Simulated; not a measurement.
# The Ti2NCl2 MXene monolayer under a gate, part 2 of 3

Wanted: Fermi level and gate voltage of the Ti2NCl2 MXene monolayer as it is charged.

Plane-wave DFT, PBE-D3(BJ), built-in PAW.

So far. Step 2 (Relaxing the slab): The lattice constant a goes from 3.029 to 3.201 Å.

## (3) Gated layer, added electrons 0, start network

The slab is cut off from its images along the normal. A charged sheet stands for each gate, the layer takes the opposite charge, and a barrier ahead of the sheet keeps electrons from leaking to it. The uncharged case sets the zero; a dense mesh is needed because few carriers fill a small part of the zone.

The cell differs from the one that the last finished run ended in (c 42.751 → 41.291 Å).

input.yaml reads:

```yaml
crystal:
  lattice:
    - [3.2006840788, 0.0, 0.0]
    - [-1.6003420394, 2.7718737218, 0.0]
    - [0.0, 0.0, 41.2908109009]
  atoms:
    - { symbol: Cl, position: [0.3333333333, 0.6666666667, 0.4347214213] }
    - { symbol: Ti, position: [0.6666666667, 0.3333333333, 0.4753839622] }
    - { symbol: "N", position: [0.0, 0.0, 0.5] }
    - { symbol: Ti, position: [0.3333333333, 0.6666666667, 0.5246160378] }
    - { symbol: Cl, position: [0.6666666667, 0.3333333333, 0.5652785787] }
  periodic: [true, true, false]
  symmetry: { detect: true }
kpoints:
  mp_grid: { grid: [42, 42, 1] }
  band_path:
    path: [[0, 0, 0], [0.5, 0, 0], [0.33333333, 0.33333333, 0], [0, 0, 0]]
    npoints: 16
hamiltonian:
  xc: pbe
  dispersion: d3bj
scf:
  occupations: { method: fermi_dirac, width: 0.05 }
  convergence: { dr2_threshold: 1.0e-10 }
output:
  forces: true
  eigenvalues: true
  dos: { projected: true, e_range: [-3, 3], de: 0.01 }
  write_potential: true
  write_density: true
  volumetric_format: npy
  elf: true
external_charges:
  - { charge: 0, barrier: 10, axis: 3, height: 26.341, sigma: 0.25 }
```

On the command line:

```bash
> dft run input.yaml --threads 4 --pin off --max-ram 12288MiB --backend cpu --events-out ev --progress --plain --runs-dir out
```

Numbers of over 12 decimals in the logs are rounded to 6 here.

The log of the run:

```text
[...]
Crystal: 5 atoms, lattice volume = 366.328 Å³
Basis set: ecut = 420 eV, 7265 PW (Γ), exchange–correlation on 48×48×576 points (8 copies of the dense FFT grid, shifted against one another)
Bands: 27, of which v1, the nominal top of the filled ones, is band 22 counted from 1 (21 counted from 0)
Symmetry: 6 space group operations
k-points: 169 of 1764 (time reversal used)
[...]
SCF iter   1: F=—  HF=-7552.212759 eV  |F-HF|=—  |Δ(HF+E_count)|=         —  Δρ=3.31e-3  dr2=2.59e-1  ethr=1.77e-3  ⟨swp⟩=14.4  Hψ=35562  notcnv=0
[...]
SCF iter  11: F=-7552.172543 eV  HF=-7552.172543 eV  |F-HF|=3.65e-10  |Δ(HF+E_count)|=   4.11e-9  Δρ=6.49e-8  dr2=2.07e-11  ethr=1.00e-12  ⟨swp⟩=11.0  Hψ=33121  notcnv=0
SCF 1 converged in 11 iterations: F = -7552.172543 eV  dr2 = 2.07e-11
[...]
NSCF: frozen V_eff on 49 k-points
WARN: The output density's exchange-correlation potential varies sharply where the density is thin. Do not read a vacuum level from v_tot or v_xc, or from such a field of the output density. On a cell that repeats whose density bears no net charge and no dipole along the vacuum's axis use v_es (v_loc + v_h of the components); under efield.dipole_correction with no amplitude use v_es + v_field, which holds any externa [...]
SCF converged after 11 iterations
Free energy (F): -7552.172543 eV
[...]
Internal energy: -7552.159921 eV  (E = F + TS)
E sigma→0 (E₀):  -7552.166232 eV
Entropy (-TS):   -0.012622 eV (-2.524 meV/atom)
Fermi energy:    -4.260025 eV
[...]
--- Forces (eV/Å), atoms and charges each counted from 1 ---
  atom   1  Cl    -0.00000000     0.00000000    -0.00034587
  atom   2  Ti    -0.00000000    -0.00000000     0.00119361
  atom   3  N      0.00000000     0.00000000     0.00010709
  atom   4  Ti     0.00000000     0.00000000    -0.00310102
  atom   5  Cl     0.00000000    -0.00000000    -0.00882568
  external charge   1     0.00000000     0.00000000     0.01097299
  max |Σ_I F_I| component, the external charges' with the atoms': 1.13e-6 eV/Å
--- Band table (eV; the first three rows and the last of 169) ---
  k-point 0: bands = [... 18 lower, -7.1828, -7.1828, -5.0019, -5.0019, -3.8453, -3.0432, -2.8789, -2.8789, ... 1 higher]
  k-point 1: bands = [... 18 lower, -7.2220, -7.1955, -5.0073, -4.9898, -3.8452, -3.0667, -2.8775, -2.8394, ... 1 higher]
  k-point 2: bands = [... 18 lower, -7.3357, -7.2324, -5.0251, -4.9546, -3.8448, -3.1130, -2.8732, -2.7553, ... 1 higher]
  k-point 168: bands = [... 18 lower, -9.5183, -8.8038, -4.3097, -4.3097, -4.2636, -2.4345, -2.4343, -2.3927, ... 1 higher]
```

Run time: 77 s. Hardware: 4 threads of Arm Neoverse V1, shared host; peak memory 1.5 GiB; 5.1 min of CPU time.

In the SCF lines HF is the Harris–Foulkes energy and dr2 the Hartree energy of the density residual, in eV; the loop may stop once dr2 is under the threshold and the program's other checks hold. Hψ counts applications of the Hamiltonian.

Numbers from this step:

```
energy at zero smearing                                                             : -7552.1662 eV
potential beyond the upper barrier and gate, less the barrier, from the Fermi level : 4.242 eV
```

Running mean over a fixed 2.7 Å (it still follows the layers) of the planar mean; beyond a gate it holds the 10 eV model barrier. The electron's electrostatic potential energy less the Fermi level by z:

```
z (Å)  electron's electrostatic potential energy less the Fermi level (eV)
    4                                                                 4.28
    6                                                                 4.28
    8                                                                 4.28
   10                                                                 4.28
   12                                                                 4.28
   14                                                                 4.28
   16                                                                 3.53
   18                                                                -4.93
   20                                                                -9.88
   22                                                                -9.12
   24                                                                -2.04
   26                                                                 7.93
   28                                                                 14.2
   30                                                                 14.2
   32                                                                 14.2
   34                                                                 14.2
   36                                                                 14.2
```

The density of states has structure finer than the step of the table below, so its rows give means over 0.1 eV, whole bins alone (the curve runs from -3 to 1.24 eV). Peaks (eV: height): -1.20: 2.93, -0.40: 2.95, 0.43: 6.19, 1.03: 7.33, 1.18: 8.20.

The density of states by energy, zero at the Fermi level; means over each step:

| energy (eV) | density of states (states/eV a cell) |
| --- | --- |
| -2.9 | 0.0796 |
| -2.8 | 0 |
| -2.7 | 0 |
| -2.6 | 0 |
| -2.5 | 0 |
| -2.4 | 0 |
| -2.3 | 0 |
| -2.2 | 0.226 |
| -2.1 | 0.915 |
| -2.0 | 0.990 |
| -1.9 | 1.05 |
| -1.8 | 1.12 |
| -1.7 | 1.20 |
| -1.6 | 1.28 |
| -1.5 | 1.37 |
| -1.4 | 1.51 |
| -1.3 | 1.75 |
| -1.2 | 2.27 |
| -1.1 | 1.58 |
| -1.0 | 1.28 |
| -0.9 | 1.13 |
| -0.8 | 1.07 |
| -0.7 | 0.731 |
| -0.6 | 0.766 |
| -0.5 | 0.986 |
| -0.4 | 2.25 |
| -0.3 | 2.22 |
| -0.2 | 1.83 |
| -0.1 | 1.62 |
| 0.0 | 1.54 |
| 0.1 | 1.38 |
| 0.2 | 1.36 |
| 0.3 | 1.26 |
| 0.4 | 2.52 |
| 0.5 | 2.84 |
| 0.6 | 2.28 |
| 0.7 | 2.16 |
| 0.8 | 2.19 |
| 0.9 | 2.31 |
| 1.0 | 4.71 |
| 1.1 | 4.78 |

Projected DOS per atom over height of the atomic layer and energy from the Fermi level. Layers: Cl Ti N Ti Cl from below.

Values in states/eV, 22 rows by 5 columns, each cell a mean:
```
0.17 2.33 0.29 2.34 0.17
0.13 1.51 0.17 1.51 0.13
0.07 0.96 0.08 0.96 0.07
0.09 1.08 0.07 1.08 0.09
0.08 1.12 0.05 1.12 0.08
0.06 0.59 0.03 0.59 0.06
0.07 0.67 0.03 0.67 0.07
0.08 0.82 0.03 0.82 0.08
0.07 0.93 0.02 0.93 0.07
0.02 0.37 0.02 0.37 0.02
0.03 0.44 0.03 0.44 0.03
0.05 0.54 0.04 0.54 0.05
0.10 0.84 0.07 0.84 0.10
0.07 0.68 0.05 0.68 0.07
0.06 0.57 0.03 0.57 0.06
0.05 0.51 0.02 0.51 0.05
0.04 0.46 0.01 0.46 0.04
0.02 0.29 0.00 0.29 0.02
0.00 0.00 0.00 0.00 0.00
0.00 0.00 0.00 0.00 0.00
0.00 0.00 0.00 0.00 0.00
0.08 0.00 0.02 0.00 0.08
```
Columns: height of the atomic layer (Å) from 17.9 to 23.3 (not evenly spaced); rows upwards: energy from the Fermi level (eV) from -2.98 to 1.22.

Electronic bands along the path, in eV, zero at the Fermi level:

```
  point  band 19  band 20  band 21  band 22  band 23  band 24  band 25  band 26
      Γ    -2.92    -2.92    -0.74    -0.74     0.41     1.22     1.38     1.38
halfway    -3.93    -3.65    -1.54     0.13     0.45     1.17     1.51     1.64
      M    -4.27    -3.99    -2.18     1.06     1.23     1.73     1.77     1.80
halfway    -4.88    -4.54    -1.38     0.60     0.79     1.62     1.91     2.12
      K    -5.26    -4.54    -0.05    -0.05     0.00     1.83     1.83     1.87
halfway    -4.31    -4.20    -1.20    -0.41     1.00     1.29     1.38     1.98
      Γ    -2.92    -2.92    -0.74    -0.74     0.41     1.22     1.38     1.38
```

Electrostatic potential energy in the ca plane at fractional y = 0.333, with atoms of Ti and Cl within 0.2 Å of it. With pseudopotentials it is smooth inside the atoms' cores, unlike the true potential.

Ten even steps from '0' (-43 eV) to '9' (10 eV), each cell a mean:
```
88888888888888777764324666666643577888899999
88888888888888777751001467776200157888899999
88888888888888877641000367776100047788899999
88888888888888777752001467776300157888899999
88888888888888777765334666666644577888899999
88888888888887766676666665556777778888899999
88888888888887765677777665456777778888899999
88888888888887776676666666556777778888899999
```
Columns run along c (16.0 Å, from fractional 0.29 to 0.68 of the cell; values clipped at the 3rd and 97th percentile), rows up along a (3.2 Å). Atoms in or near the plane, at fractional coordinates: Ti at (0.48, 0.67), Cl at (0.57, 0.67).

ELF in the ca plane at fractional y = 0.333, with atoms of Ti and Cl within 0.2 Å of it. It is the smooth field of the valence electrons, not physical close to the nuclei.

Ten even steps from '0' (0.00) to '9' (0.89), each cell a mean:
```
00000000000001345422442232114899986310000000
00000000000000011115555222137987998520000000
00000000000000000016226312237854998620000000
00000000000000012115655222127988998520000000
00000000000002456521332232114899986310000000
00000000000024788852124542111355431000000000
00000000000025899873135642221111000000000000
00000000000014788851113542111366532000000000
```
Columns run along c (16.0 Å, from fractional 0.29 to 0.68 of the cell), rows up along a (3.2 Å). Atoms in or near the plane, at fractional coordinates: Ti at (0.48, 0.67), Cl at (0.57, 0.67).

Valence density in the ca plane at fractional y = 0.333, with atoms of Ti and Cl within 0.2 Å of it. It is the smooth field of the valence electrons, not physical close to the nuclei.

Values in e/Å³, 5 rows by 16 columns, each cell a mean:
```
0.0 0.0 0.0 0.0 0.0 0.1 0.3 2.4 0.7 0.2 0.6 1.2 0.2 0.0 0.0 0.0
0.0 0.0 0.0 0.0 0.0 0.0 0.4 7.2 2.0 0.2 0.9 1.1 0.4 0.0 0.0 0.0
0.0 0.0 0.0 0.0 0.0 0.1 0.3 2.6 0.8 0.2 0.6 1.3 0.2 0.0 0.0 0.0
0.0 0.0 0.0 0.0 0.0 0.3 0.4 0.2 0.4 0.4 0.2 0.2 0.0 0.0 0.0 0.0
0.0 0.0 0.0 0.0 0.0 0.3 0.4 0.2 0.4 0.4 0.2 0.2 0.0 0.0 0.0 0.0
```
Columns run along c (16.0 Å, from fractional 0.29 to 0.68 of the cell), rows up along a (3.2 Å). Atoms in or near the plane, at fractional coordinates: Ti at (0.48, 0.67), Cl at (0.57, 0.67).

There is no gap.

## (4) Gated layer, added electrons 3×10¹³ per cm², start atoms

input.yaml, the sections that differ from step 3:

```yaml
total_charge: -0.026616
kpoints:
  mp_grid: { grid: [42, 42, 1] }
output:
  forces: true
  eigenvalues: true
  write_potential: true
  write_density: true
  volumetric_format: npy
external_charges:
  - { charge: 0, barrier: 10, axis: 3, height: 26.341, sigma: 0.25 }
  - { charge: 0.026616, axis: 3, height: 27.841, sigma: 0.42 }
# crystal, hamiltonian, scf: as in step 3
```

The log of the run:

```text
[...]
Crystal: 5 atoms, lattice volume = 366.328 Å³
Basis set: ecut = 420 eV, 7265 PW (Γ), exchange–correlation on 48×48×576 points (8 copies of the dense FFT grid, shifted against one another)
Bands: 27, of which v1, the nominal top of the filled ones, is band 22 counted from 1 (21 counted from 0)
Symmetry: 6 space group operations
k-points: 169 of 1764 (time reversal used)
[...]
SCF iter   1: F=—  HF=-7555.967370 eV  |F-HF|=—  |Δ(HF+E_count)|=         —  Δρ=4.67e-2  dr2=1.70e1  ethr=3.10e-3  ⟨swp⟩=14.2  Hψ=35134  notcnv=0
[...]
SCF iter  13: F=-7552.259500 eV  HF=-7552.259500 eV  |F-HF|=5.96e-10  |Δ(HF+E_count)|=   3.52e-9  Δρ=6.84e-8  dr2=1.09e-11  ethr=1.00e-12  ⟨swp⟩=16.0  Hψ=44070  notcnv=0
SCF 1 converged in 13 iterations: F = -7552.259500 eV  dr2 = 1.09e-11
[...]
SCF converged after 13 iterations
Free energy (F): -7552.259500 eV
[...]
Internal energy: -7552.247055 eV  (E = F + TS)
E sigma→0 (E₀):  -7552.253278 eV
Entropy (-TS):   -0.012445 eV (-2.489 meV/atom)
Fermi energy:    -3.220042 eV
[...]
--- Forces (eV/Å), atoms and charges each counted from 1 ---
  atom   1  Cl    -0.00000000     0.00000000    -0.00325856
  atom   2  Ti    -0.00000000    -0.00000000     0.03997952
  atom   3  N      0.00000000    -0.00000000     0.01685366
  atom   4  Ti     0.00000000     0.00000000    -0.14443228
  atom   5  Cl    -0.00000000    -0.00000000     0.08437209
  external charge   1     0.00000000     0.00000000     0.01370824
  external charge   2     0.00000000     0.00000000    -0.00722331
  max |Σ_I F_I| component, the external charges' with the atoms': 6.36e-7 eV/Å
--- Band table (eV; the first three rows and the last of 169) ---
  k-point 0: bands = [... 18 lower, -6.1988, -6.1988, -3.9725, -3.9725, -2.8227, -2.0219, -1.8577, -1.8577, ... 1 higher]
  k-point 1: bands = [... 18 lower, -6.2377, -6.2113, -3.9781, -3.9605, -2.8225, -2.0459, -1.8562, -1.8179, ... 1 higher]
  k-point 2: bands = [... 18 lower, -6.3505, -6.2476, -3.9965, -3.9257, -2.8222, -2.0932, -1.8518, -1.7330, ... 1 higher]
  k-point 168: bands = [... 18 lower, -8.4904, -7.7850, -3.2907, -3.2803, -3.2458, -1.4077, -1.4072, -1.3807, ... 1 higher]
```

Run time: 74 s. Hardware: 4 threads; peak memory 1.5 GiB; 4.9 min of CPU time.

This step gave:

```
energy at zero smearing                                                             : -7552.2533 eV
potential beyond the upper barrier and gate, less the barrier, from the Fermi level : 2.167 eV
```

Force by atom:

```
atom  x (eV/Å)  y (eV/Å)  z (eV/Å)   size
 Cl1     0.000     0.000    -0.003  0.003
 Ti2     0.000     0.000     0.040  0.040
  N3     0.000     0.000     0.017  0.017
 Ti4     0.000     0.000    -0.144  0.144
 Cl5     0.000     0.000     0.084  0.084
```

Against the uncharged case this takes +2.08 V.

## (5) Gated layer, added electrons -3×10¹³ per cm², start atoms

input.yaml: that of step 4 with these lines changed.

```diff
@@ -13,3 +13,3 @@
   symmetry: { detect: true }
-total_charge: -0.026616
+total_charge: 0.026616
 kpoints:
@@ -30,2 +30,2 @@
   - { charge: 0, barrier: 10, axis: 3, height: 26.341, sigma: 0.25 }
-  - { charge: 0.026616, axis: 3, height: 27.841, sigma: 0.42 }
+  - { charge: -0.026616, axis: 3, height: 27.841, sigma: 0.42 }
```

The log of the run:

```text
[...]
Crystal: 5 atoms, lattice volume = 366.328 Å³
Basis set: ecut = 420 eV, 7265 PW (Γ), exchange–correlation on 48×48×576 points (8 copies of the dense FFT grid, shifted against one another)
Bands: 27, of which v1, the nominal top of the filled ones, is band 21 counted from 1 (20 counted from 0)
Symmetry: 6 space group operations
k-points: 169 of 1764 (time reversal used)
[...]
--- Band table (eV; the first three rows and the last of 169) ---
  k-point 0: bands = [... 17 lower, -8.7267, -8.1651, -8.1651, -6.0398, -6.0398, -4.8770, -4.0731, -3.9086, ... 2 higher]
  k-point 1: bands = [... 17 lower, -8.7316, -8.2043, -8.1779, -6.0450, -6.0276, -4.8769, -4.0960, -3.9071, ... 2 higher]
  k-point 2: bands = [... 17 lower, -8.7465, -8.3179, -8.2150, -6.0621, -5.9921, -4.8765, -4.1414, -3.9029, ... 2 higher]
  k-point 168: bands = [... 17 lower, -10.5504, -10.4492, -9.8305, -5.3476, -5.3373, -5.2904, -3.4700, -3.4696, ... 2 higher]
[key lines of the parts left out:]
SCF converged after 12 iterations
Free energy (F): -7552.033544 eV
Fermi energy:    -5.308510 eV
```

Wall time 73 s (4 threads); peak memory 1.5 GiB; 4.8 min of CPU time.

Against the uncharged case this takes -2.09 V.

## (6) Gated layer, added electrons 8×10¹³ per cm², start atoms

input.yaml: that of step 5 with these lines changed.

```diff
@@ -13,3 +13,3 @@
   symmetry: { detect: true }
-total_charge: 0.026616
+total_charge: -0.070975
 kpoints:
@@ -30,2 +30,2 @@
   - { charge: 0, barrier: 10, axis: 3, height: 26.341, sigma: 0.25 }
-  - { charge: -0.026616, axis: 3, height: 27.841, sigma: 0.42 }
+  - { charge: 0.070975, axis: 3, height: 27.841, sigma: 0.42 }
```

The log of the run:

```text
[...]
Crystal: 5 atoms, lattice volume = 366.328 Å³
Basis set: ecut = 420 eV, 7265 PW (Γ), exchange–correlation on 48×48×576 points (8 copies of the dense FFT grid, shifted against one another)
Bands: 27, of which v1, the nominal top of the filled ones, is band 22 counted from 1 (21 counted from 0)
Symmetry: 6 space group operations
k-points: 169 of 1764 (time reversal used)
[...]
--- Band table (eV; the first three rows and the last of 169) ---
  k-point 0: bands = [... 18 lower, -4.5610, -4.5610, -2.2807, -2.2807, -1.1441, -0.3444, -0.1792, -0.1792, ... 1 higher]
  k-point 1: bands = [... 18 lower, -4.5991, -4.5729, -2.2867, -2.2690, -1.1440, -0.3691, -0.1777, -0.1396, ... 1 higher]
  k-point 2: bands = [... 18 lower, -4.7092, -4.6076, -2.3062, -2.2346, -1.1438, -0.4184, -0.1733, -0.0546, ... 1 higher]
  k-point 168: bands = [... 18 lower, -6.7971, -6.1096, -1.6164, -1.5887, -1.5746, 0.2798, 0.2801, 0.2803, ... 1 higher]
[key lines of the parts left out:]
SCF converged after 13 iterations
Free energy (F): -7552.290201 eV
Fermi energy:    -1.510688 eV
```

It took 75 s on 4 threads; peak memory 1.5 GiB; 5 min of CPU time.

Against the uncharged case this takes +5.48 V.

## (7) Gated layer, added electrons -8×10¹³ per cm², start atoms

input.yaml: that of step 6 with these lines changed.

```diff
@@ -13,3 +13,3 @@
   symmetry: { detect: true }
-total_charge: -0.070975
+total_charge: 0.070975
 kpoints:
@@ -30,2 +30,2 @@
   - { charge: 0, barrier: 10, axis: 3, height: 26.341, sigma: 0.25 }
-  - { charge: 0.070975, axis: 3, height: 27.841, sigma: 0.42 }
+  - { charge: -0.070975, axis: 3, height: 27.841, sigma: 0.42 }
```

The log of the run:

```text
[...]
Crystal: 5 atoms, lattice volume = 366.328 Å³
Basis set: ecut = 420 eV, 7265 PW (Γ), exchange–correlation on 48×48×576 points (8 copies of the dense FFT grid, shifted against one another)
Bands: 27, of which v1, the nominal top of the filled ones, is band 21 counted from 1 (20 counted from 0)
Symmetry: 6 space group operations
k-points: 169 of 1764 (time reversal used)
[...]
--- Band table (eV; the first three rows and the last of 169) ---
  k-point 0: bands = [... 17 lower, -10.4209, -9.7984, -9.7984, -7.7851, -7.7851, -6.6129, -5.8055, -5.6399, ... 2 higher]
  k-point 1: bands = [... 17 lower, -10.4262, -9.8372, -9.8111, -7.7898, -7.7726, -6.6128, -5.8273, -5.6385, ... 2 higher]
  k-point 2: bands = [... 17 lower, -10.4419, -9.9490, -9.8478, -7.8058, -7.7364, -6.6125, -5.8709, -5.6343, ... 2 higher]
  k-point 168: bands = [... 17 lower, -12.2619, -11.9951, -11.5554, -7.0929, -7.0655, -7.0182, -5.2118, -5.2100, ... 2 higher]
[key lines of the parts left out:]
SCF converged after 13 iterations
Free energy (F): -7551.685117 eV
Fermi energy:    -7.071433 eV
```

Wall time 78 s (4 threads); peak memory 1.5 GiB.

Against the uncharged case this takes -5.61 V.

[end of part 2 of 3]

[Logs are printed without paths, hosts, clocks, repeated set-up lines and the standing remarks that a program may print on its own settings, such as how far it seeks lower states.]

[Hosts, paths, dates, database ids (printed as entryN), source tags and the programs' standing remarks are cut or masked in the printed files.]

[Maps of the electrostatic potential energy from the program leave out the sawtooth potential of an applied field or a dipole correction, so their vacuum need not be flat; planar profiles and work functions include it.]

[The density of states shown here was stored with 400 of the rows of the run's finer table, so its peaks can read low, often by over a quarter, or be missed, and its means over a window can be off by a tenth or more.]
